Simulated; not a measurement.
# Decaying states in the gap of CsCdBrCl2, part 2 of 2

A new crystal, CsCdBrCl2: structure, gap and complex bands. It is built by putting Br for part of the Cl in the CsCdCl3 structure of space group Pm-3m, with the volume rescaled by atomic radii. The parent structure comes from the Materials Project.

LDA DFT, plane waves, PAW files (the session's first sound run).

So far, gap on the k-mesh (eV): step 3 (the bulk crystal and its band edges, LDA) 1.13; step 4 (complex bands, plane (001), k-mesh 6×6×4, LDA) 1.13; step 6 (PBEsol) 1.29.

The structure was built from a prototype and need not be the compound's stable phase.

**7. Complex bands at another level (continued)**

K parallel (-0.5, -0.5); values up to 1.5 1/Å, a degenerate pair printed once or twice; energies at which all values exceed this have no row. The Im kz of the slowest decaying states by energy, zero at the highest filled level on the SCF mesh:

| energy (eV) | decay 1 (Å⁻¹) | decay 2 (Å⁻¹) | decay 3 (Å⁻¹) | decay 4 (Å⁻¹) |
| --- | --- | --- | --- | --- |
| -1.00 | 0.405 | 0.757 | 0.933 | 1.21 |
| -0.79 | 0.437 | 0.785 | 0.790 | 1.12 |
| -0.51 | 0.471 | 0.580 | 0.823 | 0.961 |
| -0.30 | 0.104 | 0.492 | 0.653 | 0.812 |
| -0.09 | 0.218 | 0.509 | 0.814 | 0.856 |
| -0.02 | 0.241 | 0.514 | 0.860 | 0.878 |
| 0.19 | 0.105 | 0.293 | 0.528 | 0.871 |
| 0.40 | 0.149 | 0.329 | 0.539 | 0.879 |
| 0.68 | 0.189 | 0.364 | 0.552 | 0.887 |
| 0.89 | 0.212 | 0.383 | 0.559 | 0.891 |
| 1.10 | 0.231 | 0.397 | 0.565 | 0.893 |
| 1.38 | 0.252 | 0.410 | 0.571 | 0.894 |
| 1.59 | 0.265 | 0.417 | 0.574 | 0.894 |
| 1.80 | 0.276 | 0.421 | 0.576 | 0.892 |
| 2.08 | 0.288 | 0.423 | 0.576 | 0.888 |
| 2.29 | 0.295 | 0.422 | 0.575 | 0.883 |

At the listed wavevectors the last open channel is at -0.02 eV and the next at +1.31 eV on the grid. At +0.68 eV, the grid energy nearest the filling level (the middle of the gap on the SCF mesh), the slowest state at the listed wavevectors decays with κ = 0.158 Å⁻¹, its amplitude falling by e over 6.3 Å; the first such run, plane (001), gave 0.148 Å⁻¹.

**8. A check of the settings: basis.xc_grid = 3**

This step: LDA DFT, plane waves, PAW files; complex bands by layer matching along the plane's normal; changed: basis.xc_grid = 3.

This run repeats an earlier one, its twin (the complex run, plane (001)), with one setting changed (basis.xc_grid; files written aside). It is meant to test whether the numerical route changes the result or only the time. Where the input is shown as a difference, that is against the step before, not the twin.

The input, input.yaml:

```yaml
crystal:
  lattice:
    - [5.130882779, 0.0, 0.0]
    - [0.0, 5.130882779, 0.0]
    - [0.0, 0.0, 5.358495236]
  atoms:
    - { symbol: Cs, position: [0.0, 0.0, 0.0] }
    - { symbol: Cd, position: [0.5, 0.5, 0.5] }
    - { symbol: Cl, position: [0.0, 0.5, 0.5] }
    - { symbol: Br, position: [0.5, 0.5, 0.0] }
    - { symbol: Cl, position: [0.5, 0.0, 0.5] }
kpoints:
  mp_grid: { grid: [6, 6, 4] }
scf:
  occupations: { method: fixed }
hamiltonian:
  xc: lda
output:
  eigenvalues: true
  transmission:
    leads: [[0, 0]]
    kpoints: [[0.0, 0.0], [-0.5, -0.5]]
    e_range: [-1.0, 2.13]
    de: 0.06
basis:
  xc_grid: 3
```

The run is started by

```
> dft run input.yaml --threads 2 --pin off --max-ram 4096MiB --backend cpu --events-out ev --progress --plain --runs-dir out
```

The job ended after 35 s (2 threads of Arm Neoverse V2, shared host; peak memory 0.69 GiB; 55 s of CPU time).

This step gave:

```
free energy                                               : -18411.7901 eV
Fermi energy                                              : 4.433 eV
gap on the k-mesh                                         : 1.132 eV
level to which the leads are filled                       : 0.5658 eV from the Fermi level
decay constant at the filling level, zone centre          : 0.1476 Å⁻¹
decay constant at the filling level, slowest listed point : 0.1476 Å⁻¹
```

K parallel (0, 0); values up to 1.5 1/Å, a degenerate pair printed once or twice; energies at which all values exceed this have no row. Table of Im kz of the slowest decaying states by energy, zero at the highest filled level on the SCF mesh:

| energy (eV) | decay 1 (Å⁻¹) | decay 2 (Å⁻¹) | decay 3 (Å⁻¹) | decay 4 (Å⁻¹) |
| --- | --- | --- | --- | --- |
| -1.00 | 0.196 | 0.364 | 0.371 | 0.521 |
| -0.82 | 0.428 | 0.450 | 0.516 | 0.923 |
| -0.70 | 0.0630 | 0.455 | 0.485 | 0.514 |
| -0.52 | 0.122 | 0.343 | 0.486 | 0.510 |
| -0.40 | 0.143 | 0.428 | 0.501 | 0.509 |
| -0.22 | 0.161 | 0.506 | 0.506 | 0.520 |
| -0.04 | 0.169 | 0.504 | 0.533 | 0.546 |
| 0.02 | 0.170 | 0.504 | 0.537 | 0.554 |
| 0.08 | 0.170 | 0.503 | 0.540 | 0.561 |
| 0.26 | 0.166 | 0.501 | 0.548 | 0.577 |
| 0.38 | 0.161 | 0.500 | 0.552 | 0.585 |
| 0.56 | 0.148 | 0.498 | 0.556 | 0.594 |
| 0.74 | 0.127 | 0.496 | 0.559 | 0.600 |
| 0.86 | 0.109 | 0.494 | 0.559 | 0.604 |
| 1.04 | 0.0651 | 0.491 | 0.559 | 0.607 |
| 1.16 | 0.489 | 0.558 | 0.609 | 0.774 |
| 1.34 | 0.485 | 0.555 | 0.610 | 0.760 |
| 1.52 | 0.480 | 0.551 | 0.610 | 0.745 |
| 1.64 | 0.477 | 0.548 | 0.609 | 0.735 |
| 1.82 | 0.471 | 0.542 | 0.608 | 0.720 |
| 1.94 | 0.467 | 0.538 | 0.606 | 0.710 |
| 2.12 | 0.460 | 0.530 | 0.603 | 0.694 |

K parallel (-0.5, -0.5); values up to 1.5 1/Å, a degenerate pair printed once or twice; energies at which all values exceed this have no row. The Im kz of the slowest decaying states by energy, zero at the highest filled level on the SCF mesh:

| energy (eV) | decay 1 (Å⁻¹) | decay 2 (Å⁻¹) | decay 3 (Å⁻¹) | decay 4 (Å⁻¹) |
| --- | --- | --- | --- | --- |
| -1.000 | 0.397 | 0.748 | 0.933 | 1.20 |
| -0.820 | 0.425 | 0.778 | 0.819 | 1.13 |
| -0.580 | 0.165 | 0.455 | 0.808 | 1.01 |
| -0.400 | 0.474 | 0.716 | 0.826 | 0.847 |
| -0.220 | 0.150 | 0.473 | 0.490 | 0.837 |
| 0.020 | 0.0343 | 0.246 | 0.508 | 0.855 |
| 0.200 | 0.106 | 0.289 | 0.519 | 0.864 |
| 0.380 | 0.144 | 0.320 | 0.529 | 0.871 |
| 0.620 | 0.180 | 0.352 | 0.540 | 0.879 |
| 0.800 | 0.201 | 0.370 | 0.547 | 0.882 |
| 0.980 | 0.219 | 0.384 | 0.552 | 0.885 |
| 1.220 | 0.239 | 0.398 | 0.558 | 0.887 |
| 1.400 | 0.251 | 0.405 | 0.561 | 0.887 |
| 1.580 | 0.262 | 0.411 | 0.563 | 0.887 |
| 1.820 | 0.274 | 0.415 | 0.565 | 0.884 |
| 2.000 | 0.282 | 0.416 | 0.565 | 0.882 |

The energy agrees with the twin's within 2e-6 eV and the result to the printed digits, after as many cycles: the change makes no difference here.

**9. The same cell, other settings**

This step: LDA DFT, plane waves, PAW files; complex bands by layer matching along the plane's normal; changed: scf.convergence.dr2_threshold = 0.0, scf.max_iter = 50.

This run repeats an earlier one, its twin (the complex run, plane (001)), with two settings changed (scf.convergence.dr2_threshold, scf.max_iter; files written aside). The setting was drawn as a possible misstep, on purpose. Where the input is shown as a difference, that is against the step before, not the twin.

input.yaml: that of step 8 with these lines changed.

```diff
@@ -15,2 +15,4 @@
   occupations: { method: fixed }
+  convergence: { dr2_threshold: 0.0 }
+  max_iter: 50
 hamiltonian:
@@ -24,3 +26 @@
     de: 0.06
-basis:
-  xc_grid: 3
```

Run time: 0.02 s. Hardware: 2 threads; peak memory 0.031 GiB.

The program refused the input before any cycle.

The program's message: “Error: invalid value for `scf.convergence.dr2_threshold`: must be finite and > 0; got 0 eV”

The change that led to it: scf.convergence.dr2_threshold = 0.0.

**10. Results**

| Quantity | Value |
| --- | --- |
| band gap | 1.13 eV |
| least decay constant at mid-gap, normal to (001) | 0.148 Å⁻¹ |
| least decay constant at mid-gap, normal to (100) | 0.163 Å⁻¹ |
| least decay constant, PBEsol | 0.158 Å⁻¹ |

With LDA, the slowest decay at the wavevectors tried is κ = 0.148 Å⁻¹, normal to (001). Through such a film the transmission near mid-gap falls as exp(−2κd), a factor of ten every 7.8 Å. The directions tried decay at nearly the same rate. A free electron under a barrier of half the gap would need a mass of 0.15 mₑ to decay at this rate. With PBEsol the gap goes from 1.13 to 1.29 eV and the decay constant, over the first 2 listed wavevectors, from 0.148 to 0.158 Å⁻¹. The compound is made up by substitution; its stability against other phases and against distortions of the cell's symmetry was not tested. A semilocal functional narrows gaps, so real decay constants are likely larger.

[Logs are printed without paths, hosts, clocks, repeated set-up lines and the standing remarks that a program may print on its own settings, such as how far it seeks lower states.]

[Hosts, paths, dates, database ids (printed as entryN), source tags and the programs' standing remarks are cut or masked in the printed files.]

[New means built here by substitution; the compound itself may be known and measured.]
